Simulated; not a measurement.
# Quasiparticle gap of MgI2/MgI2 (1T bilayer), part 2 of 2

How far does one-shot GW move the PBE gap of MgI2/MgI2 (1T bilayer)?

PBE, then G0W0 on it, plane waves, PAW. Known limits of the many-body steps: finite bands, screening cutoff and k mesh; no spin-orbit coupling in G0W0.

So far. Step 3 (Bands along the symmetry lines): Over mesh and path the gap is 3.545 eV, from k = Γ to k = (0.500, 0.000, 0.000). The least direct gap found is 3.956 eV, at k = Γ. The program's warnings for this run: xc potential rough in thin density.

### 4. G0W0 on the 3×3×1 mesh

G0W0 replaces the xc potential by a self-energy built once from the orbitals of the start. Levels are corrected in the window of bands that the input names, at points of the mesh.

This step: G0W0 on PBE, plane waves, PAW.

The input, input.yaml:

```yaml
crystal:
  lattice:
    - [4.1287612914, 0.0, 0.0]
    - [-2.0643806457, 3.5756121646, 0.0]
    - [0.0, 0.0, 43.6]
  atoms:
    - { symbol: Mg, position: [0.0, 0.0, 0.4214988166] }
    - { symbol: I, position: [0.3333333333, 0.6666666667, 0.4599594424] }
    - { symbol: I, position: [0.6666666667, 0.3333333333, 0.382969113] }
    - { symbol: Mg, position: [0.6666666667, 0.3333333333, 0.5784963122] }
    - { symbol: I, position: [0.3333333333, 0.6666666667, 0.617030887] }
    - { symbol: I, position: [0.0, 0.0, 0.5400439297] }
  periodic: [true, true, false]
kpoints:
  mp_grid: { grid: [3, 3, 1] }
hamiltonian:
  xc: pbe
scf:
  occupations: { method: fixed }
  convergence: { dr2_threshold: 1.0e-10 }
gw:
  n_empty_bands: 949
  ecut_chi: 75.0
  qp_bands: [v2, c2]
  qp_kpoints: band_edges
  screening: { model: contour_deformation }
```

Launch:

```sh
dft run input.yaml --threads 4 --pin off --max-ram 17510MiB --backend cpu --events-out ev --progress --plain --runs-dir out
```

Numbers of over 12 decimals in the logs are rounded to 6 here.

What it wrote:

```text
[...]
Crystal: 6 atoms, lattice volume = 643.660 Å³
Basis set: ecut = 420 eV, 12409 PW (Γ)
Bands: 53, of which v1, the nominal top of the filled ones, is band 44 counted from 1 (43 counted from 0)
Symmetry: 6 space group operations
[...]
k-points: 3 of 9 (time reversal used)
[...]
SCF iter   1: F=—  HF=-33905.285525 eV  |F-HF|=—  |Δ(HF+E_count)|=         —  Δρ=5.60e-4  dr2=5.11e-3  ethr=1.77e-3  ⟨swp⟩=8.7  Hψ=679  notcnv=0  defer=20
[...]
SCF iter  11: F=-33905.282277 eV  HF=-33905.282277 eV  |F-HF|=3.64e-10  |Δ(HF+E_count)|=  6.69e-10  Δρ=2.50e-8  dr2=5.05e-12  ethr=1.00e-12  ⟨swp⟩=45.7  Hψ=1255  notcnv=0
SCF 1 converged in 11 iterations: F = -33905.282277 eV  dr2 = 5.05e-12
[...]
G₀W₀ screening: q 1/3
[... further progress lines ...]
[...]
SCF converged after 11 iterations
Free energy (F): -33905.282277 eV
[...]
Internal energy: -33905.282277 eV  (E = F + TS)
E sigma→0 (E₀):  -33905.282277 eV
Fermi energy:    -6.294253 eV
[...]
--- Band table (eV) ---
  k-point 0: bands = [... 40 lower, -6.3486, -6.3486, -6.2943, -6.2943, -2.3511, -1.8631 (-1.8631°), -1.4074 (-1.4074°), -1.3439 (-1.3439°), ... 5 higher]
  k-point 1: bands = [... 40 lower, -7.0504, -6.7688, -6.7286, -6.6126, -2.3106, -2.1901, -0.9642, -0.7440, ... 5 higher]
  k-point 2: bands = [... 40 lower, -7.3210, -7.1424, -7.1329, -6.9626, -1.9587, -1.9035, -0.2476, 0.0283, ... 5 higher]
  ° read free of the cell's end (the report's vacuum.weakly_bound_levels)
--- G₀W₀: contour deformation, 6 samples at zero and on the imaginary axis and 1 off it, 9 q-points, 949 empty bands' worth ---
  eigenvalues of the whole cell's RPA ε∞ on this k-mesh (on a slab, of 1 + 4πα/V) = 1.2286, 2.3194, 2.3194; static W/v taken at q = 0 is 0.515974
  gw.qp_kpoints: band_edges: 3 of 3 stored k-points solved, in 1 pass; an edge of the gap read off the rows below is read off those points alone
    ik  band        ε_KS         Σx   Σc(E_QP)       V_xc       Z   E_QP_lin       E_QP  E_QP is
     0    43     -6.2943   -17.9449     1.7681   -15.0787  0.7866    -7.4111    -7.3923  root
     0    44     -6.2943   -17.9449     1.7681   -15.0787  0.7866    -7.4111    -7.3923  root
     0    45     -2.3511    -6.7902    -3.4087   -10.8558  0.8177    -1.6888    -1.6943  root
     0    46     -1.8631    -6.7380    -3.4530   -10.9549  0.8136    -1.0910    -1.0993  root
     1    43     -6.7286   -17.5249     1.8436   -14.5343  0.7828    -7.8978    -7.8755  root
     1    44     -6.6126   -17.6281     1.8106   -14.7039  0.7846    -7.7463    -7.7262  root
     1    45     -2.3106    -6.4259    -3.4771   -10.5927  0.8061    -1.6146    -1.6209  root
     1    46     -2.1901    -6.3068    -3.5081   -10.5162  0.8055    -1.4822    -1.4889  root
     2    43     -7.1329   -16.9568     1.8604   -13.9760  0.7822    -8.2743    -8.2532  root
     2    44     -6.9626   -17.1378     1.8057   -14.2231  0.7836    -8.0920    -8.0715  root
     2    45     -1.9587    -6.7923    -3.4126   -10.8967  0.8053    -1.2605    -1.2669  root
     2    46     -1.9035    -7.0071    -3.4365   -11.1626  0.8041    -1.1775    -1.1845  root
```

It took 11 min on 4 threads of Arm Neoverse V1, shared host; peak memory 13 GiB.

This step gave:

```
bands summed                                    : 993
plane waves in the screening matrix             : 895
q-points in the mesh                            : 9
G0W0 gap over the corrected points              : 5.698 eV
k of the valence top                            : 0, 0, 0
k of the conduction bottom                      : 0, 0, 0
starting gap on the mesh                        : 3.943 eV
Z at the valence top                            : 0.7866
Z at the conduction bottom                      : 0.8177
least direct G0W0 gap over the corrected points : 5.698 eV
```

Over all 3 irreducible mesh points the G0W0 gap is 5.698 eV, direct, at k = Γ. The PBE gap of this run on the mesh is 3.943 eV. The two states that bound the G0W0 gap lie that far apart at the start, so the correction of the gap is 5.698 − 3.943 = +1.755 eV. The start of this run differs from the step before in mesh (6×6×1 and 3×3×1).

Labels follow the order of the start: v1 is the top filled band, c1 the lowest empty one; levels that stay degenerate share a row, the window can cut a multiplet, doubted levels are not marked in this list, bands outside the window were not corrected, and the list may be a part of the corrected levels. The levels before and after the correction (eV, zero at the valence-band top of each column):

```
           conduction bottom  valence top
Kohn-Sham               3.94         0.00
     G0W0               5.70         0.00
```

```
             level  occupation  energy (eV)
Kohn-Sham  Γ v2-v1           2        0.000
Kohn-Sham     Γ c1           0        3.943
Kohn-Sham     Γ c2           0        4.431
     G0W0  Γ v2-v1           2        0.000
     G0W0     Γ c1           0        5.698
     G0W0     Γ c2           0        6.293
```

The parts of the quasiparticle energy for the two states that bound the G0W0 gap, in eV on the run's own scale (QP = start + Σx + Σc − Vxc, with Σc at the quasiparticle energy):

```
             edge  k  band   start       Σx      Σc      Vxc      Z      QP
      valence top  Γ    43  −6.294  −17.945   1.768  −15.079  0.787  −7.392
conduction bottom  Γ    45  −2.351   −6.790  −3.409  −10.856  0.818  −1.694
```

### 5. Spin-orbit coupling

This run has two-component orbitals with spin-orbit coupling.

This step: DFT, PBE with spin-orbit coupling, plane waves, PAW.

input.yaml, the sections that differ from step 4:

```yaml
kpoints:
  mp_grid: { grid: [6, 6, 1] }
  band_path:
    path: [[0.0, 0.0, 0.0], [0.5, 0.0, 0.0], [0.3333333333, 0.3333333333, 0.0]]
    npoints: 1
scf:
  occupations: { method: fixed }
  n_extra_bands: 12
magnetization:
  noncollinear: true
  spin_orbit: true
output:
  eigenvalues: true
  forces: true
  stress: true
  write_density: true
  write_potential: true
  elf: true
  volumetric_format: npy
# crystal, hamiltonian: as in step 4
# gw: removed
```

What it wrote:

```text
[...]
non-collinear run that drives no moment, with spin-orbit: no starting moment large enough to seed its density (crystal.atoms[].spin), no starting occupations that ask for one, no magnetisation constraint and no magnetic field, so the semilocal B_xc is pinned to zero
Crystal: 6 atoms, lattice volume = 643.660 Å³
Basis set: ecut = 420 eV, 12409 PW (Γ), exchange–correlation on 60×60×600 points (8 copies of the dense FFT grid, shifted against one another)
Bands: 100, of which v1, the nominal top of the filled ones, is band 88 counted from 1 (87 counted from 0)
Symmetry: 6 space group operations + 6 with time reversal
[...]
k-points: 7 of 36 (time reversal used)
Projection manifold: j_resolved (fully-relativistic pseudo-atomic orbitals)
[...]
SCF iter   1: F=—  HF=-33918.050583 eV  |F-HF|=—  |Δ(HF+E_count)|=         —  Δρ=9.38e-3  dr2=1.06e0  dr2_m=0.00e0 (ungated)  ethr=1.23e-3  |M|=0.00e0 ∫|m|=0.00e0 μB  |m|>n=0.0e0 m-floor=0.0e0 τ_xc=0.0e0  β_m=0.30  ⟨swp⟩=2.0  Hψ=3897  notcnv=0  defer=56
[...]
spin=Noncollinear: Resta preconditioning applied to the charge; magnetization (m_x, m_y, m_z) channels mix plain (no charge-response kernel on spin).
SCF iter   2: F=—  HF=-33917.851684 eV  |F-HF|=—  |Δ(HF+E_count)|=   1.99e-1  Δρ=6.38e-3  dr2=4.10e-1  dr2_m=0.00e0 (ungated)  ethr=1.20e-3  |M|=0.00e0 ∫|m|=0.00e0 μB  |m|>n=0.0e0 m-floor=0.0e0 τ_xc=0.0e0  β_m=0.54  ⟨swp⟩=3.3  Hψ=728  notcnv=0  defer=56
[...]
site 1: m = (+0.0000, +0.0000, +0.0000) μB, |m| = 0.0000 μB  (R = 1.20 Å)
  site 2: m = (+0.0000, +0.0000, +0.0000) μB, |m| = 0.0000 μB  (R = 1.20 Å)
  site 3: m = (+0.0000, +0.0000, +0.0000) μB, |m| = 0.0000 μB  (R = 1.20 Å)
  site 4: m = (+0.0000, +0.0000, +0.0000) μB, |m| = 0.0000 μB  (R = 1.20 Å)
  site 5: m = (+0.0000, +0.0000, +0.0000) μB, |m| = 0.0000 μB  (R = 1.20 Å)
Free energy (F): -33917.787065 eV
[...]
Internal energy: -33917.787065 eV  (E = F + TS)
E sigma→0 (E₀):  -33917.787065 eV
Fermi energy:    -5.960488 eV
[...]
--- Forces (eV/Å), atoms counted from 1 ---
  atom   1  Mg     0.00000000     0.00000000    -0.02640333
  atom   2  I      0.00000000     0.00000000     0.00491482
  atom   3  I      0.00000000     0.00000000    -0.11405067
  atom   4  Mg     0.00000000     0.00000000     0.02627414
  atom   5  I      0.00000000     0.00000000     0.11418251
  atom   6  I      0.00000000     0.00000000    -0.00491981
  max |Σ_I F_I| component: 2.33e-6 eV/Å
--- 2D stress c σ (N/m, compression-positive) ---
        2.039309       0.000000       0.000000
        0.000000       2.039309       0.000000
        0.000000       0.000000       0.000000
  P = ½ c Tr σ = 2.0393 N/m
--- Band table (eV; the first three rows and the last of 7) ---
  k-point 0: bands = [... 84 lower, -6.0173, -6.0173, -5.9605, -5.9605, -2.3583, -2.3583, -1.8694 (-1.8694°), -1.8694 (-1.8694°), ... 8 higher]
  k-point 1: bands = [... 84 lower, -6.3280, -6.3147, -6.1640, -6.1582, -1.6204 (-1.6204°), -1.6154 (-1.6154°), -1.4999 (-1.4999°), -1.4954 (-1.4954°), ... 8 higher]
  k-point 2: bands = [... 84 lower, -6.5727, -6.5603, -6.3958, -6.3911, -2.3193, -2.3079, -2.2006, -2.1878, ... 8 higher]
  k-point 6: bands = [... 84 lower, -7.0504, -7.0267, -6.9576, -6.9091, -1.9739, -1.9734, -1.9142, -1.9037, ... 8 higher]
  ° read free of the cell's end (the report's vacuum.weakly_bound_levels)
[key lines of the parts left out:]
SCF converged after 9 iterations
Magnetization: |M| = 0.0000 μB,  M = (+0.0000, +0.0000, +0.0000) μB
```

Wall time 88 s (4 threads); peak memory 4.1 GiB; 5.8 min of CPU time.

Numbers from this step:

```yaml
gap: 3.189 eV
valence_top_at: Γ
conduction_bottom_at: M
least_direct_gap: 3.602 eV
cell_height: 43.6 Å
thickness_between_outer_atoms: 10.21 Å
ionisation_potential_top_face: 5.964 eV
electron_affinity_top_face: 2.774 eV
```

Over mesh and listed points the gap is 3.189 eV, from k = Γ to k = (0.500, 0.000, 0.000). The least direct gap found is 3.602 eV, at k = Γ. PBE+SOC against PBE: 3.189 − 3.545 = −0.356 eV, with the same mesh, set of files (read in its fully relativistic form for the spin-orbit run) and cutoff, and both edges at the same k points. The spin-orbit run sees mesh and listed points alone, so its gap is an upper bound: the coupling can move an edge off these points, the more so as this crystal has no centre of inversion, and the change over the zone, its sign included where it is small, is not known.

### 6. The runs together

Each gap is the least one over the points named; times are wall times on shared hosts, not benchmarks. A G0W0 time includes the run's own self-consistent start. Runs with listed points see these and the mesh alone, so an edge that moves elsewhere is missed. Rows marked * are further runs, not shown as steps, whose inputs differ from the G0W0 step on the same start in the columns given; solver thresholds can differ too.

```
    level   mesh       files, cutoff  bands summed, screening                         points  gap (eV)  valence top      conduction bottom  least direct gap (eV)    time
      PBE  6×6×1  soft_2 PAW, 420 eV                        -                  mesh and path     3.545            Γ  (0.500, 0.000, 0.000)                  3.956    21 s
  PBE+SOC  6×6×1  soft_2 PAW, 420 eV                        -         mesh and listed points     3.189            Γ  (0.500, 0.000, 0.000)                  3.602    88 s
G0W0@PBE*  3×3×1  soft_2 PAW, 420 eV               427, 41 eV  all 3 irreducible mesh points     5.506            Γ                      Γ                  5.506   2 min
 G0W0@PBE  3×3×1  soft_2 PAW, 420 eV               993, 75 eV  all 3 irreducible mesh points     5.698            Γ                      Γ                  5.698  11 min
```

### 7. What came out

```json
{
  "PBE gap over mesh and path": "3.545 eV, from k = Γ to k = (0.500, 0.000, 0.000)",
  "G0W0@PBE gap over all 3 irreducible mesh points": "5.698 eV, direct, at k = Γ",
  "PBE+SOC gap over mesh and listed points": "3.189 eV",
  "GW settings": "3×3×1 mesh, 949 empty bands, screening to 75 eV",
  "known limits": "finite bands, screening cutoff and k mesh; no spin-orbit coupling in G0W0"
}
```

What this shows: Over all 3 irreducible mesh points the G0W0 gap is 5.698 eV, direct, at k = Γ. The PBE gap of this run on the mesh is 3.943 eV. The two states that bound the G0W0 gap lie that far apart at the start, so the correction of the gap is 5.698 − 3.943 = +1.755 eV. The valence state moves by −7.392 − (−6.294) = −1.098 eV and the conduction state by −1.694 − (−2.351) = +0.657 eV, on the run's own scale; with 427 bands the edge states move by −0.756 and +0.807 eV, so the split between the edges depends on the bands and cutoff. Over mesh and path, PBE puts the conduction bottom at k = (0.500, 0.000, 0.000), where no G0W0 correction was computed. The G0W0 gap over the whole zone is therefore not known from this run; at its settings it can only be equal to or under the 5.698 eV found, and no correction is carried over from another point. For the start itself the gap is 3.545 eV over mesh and path and 3.943 eV on the mesh of the G0W0 run, in runs that differ in mesh (6×6×1 and 3×3×1). From 427 bands and 41 eV to 993 bands and 75 eV the gap moves by 5.698 − 5.506 = +0.192 eV; bands and screening cutoff rise together, so their parts are not told apart. Two runs can't test a law of convergence, so the limit is not known. PBE+SOC against PBE: 3.189 − 3.545 = −0.356 eV, with the same mesh, set of files (read in its fully relativistic form for the spin-orbit run) and cutoff, and both edges at the same k points. The spin-orbit run sees mesh and listed points alone, so its gap is an upper bound: the coupling can move an edge off these points, the more so as this crystal has no centre of inversion, and the change over the zone, its sign included where it is small, is not known. What spin-orbit coupling does to the G0W0 levels was not computed, so no sum with the G0W0 gap is formed. The G0W0 runs are scalar-relativistic. No pair of G0W0 runs that differ in the mesh alone is shown (3×3×1 is a supercell whose nearest images lie 12 Å apart), so the error from the mesh is not known here. G0W0 is shown with one set of atomic data (soft_2 PAW), so the error from the files is not known here.

[Paths, hosts, dates, memory and timing lines, banners, echoed tables and standing remarks are left out of the program output.]

[Logs are printed without paths, hosts, clocks, repeated set-up lines and the standing remarks that a program may print on its own settings, such as how far it seeks lower states.]

[Runs of the session that timed out or met a known fault of the program may be left out.]

[Cells called generated may have been cut or substituted from an entry of the Crystallography Open Database or the Materials Project.]

[Hosts, paths, dates, database ids (printed as entryN), source tags and the programs' standing remarks are cut or masked in the printed files.]
